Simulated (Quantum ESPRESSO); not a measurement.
## CdTe, zinc blende: band edges under a change of volume

How fast do the gaps move when the cell is scaled evenly?

Calculated with Quantum ESPRESSO 7.5, PBEsol, GBRV 1.5 ultrasoft potentials, cutoff 680 eV, Fermi–Dirac smearing 0.02 eV, k-mesh 7×7×7, no spin polarisation, no spin-orbit coupling.

Reference cell, relaxed at zero pressure with PBEsol (F-43m): a = 4.5882 Å, b = 4.5882 Å, c = 4.5882 Å, α = 60.00°, β = 60.00°, γ = 60.00°.

```csv
atom,x,y,z
Te,0.7500,0.7500,0.7500
Cd,0.0000,0.0000,0.0000
```

Levels are read on the k-mesh and along lines from Γ to X = (0.5, 0, 0.5), L = (0.5, 0.5, 0.5), K = (0.375, 0.375, 0.75) and W = (0.5, 0.25, 0.75) in the reciprocal basis of this cell (the letters only name these points), and count from the highest filled level.

| ln(V/V0) | gap (eV) | direct gap at Γ (eV) |
| --- | --- | --- |
| −0.0619 | 0.821 | 0.821 |
| −0.0408 | 0.759 | 0.759 |
| −0.0202 | 0.699 | 0.699 |
| 0.0000 | 0.640 | 0.640 |
| 0.0392 | 0.528 | 0.528 |
| 0.0583 | 0.475 | 0.475 |

**Question.** Fit the direct gap at Γ and give it at ln(V/V0) = 0.0198, a row left out above.

A straight line through the 6 rows: the means are −0.004233 for ln(V/V0) and 0.6537 for the level, Σ(Δx)² = 0.01073 and ΣΔxΔy = −0.03091, so the slope is −0.03091/0.01073 = −2.8804 and the intercept 0.6537 − (−2.8804)(−0.004233) = 0.6415.

The slope is the volume deformation potential of this gap, −2.88 eV, as a mean over the range. The line gives 0.584 eV. The run itself gives 0.583 eV, so the estimate misses by 0.001 eV, a rounding's worth.

The gap is direct at Γ in every row. Semilocal functionals give gaps that are too small, and the error differs from valley to valley, so the order of close valleys can be wrong too. Spin-orbit coupling, left out here, splits the valence top by 0.1 eV or more with such elements and lowers the gap.

Wall times in the study that this comes from, which may hold more runs than are used here (Quantum ESPRESSO's pw.x, PBEsol, CdTe, 2 atoms, k-mesh 7×7×7, cutoff 680.3 eV), all on 4 MPI ranks of Arm Neoverse V1, shared host:

| run | runs | wall time |
| --- | --- | --- |
| cell relaxation | 1 | 16 s |
| relaxation of atoms, bands at fixed density and linear response | 7 | 57 to 61 s each |

[Logs are printed without paths, hosts, clocks, repeated set-up lines and the standing remarks that a program may print on its own settings, such as how far it seeks lower states.]
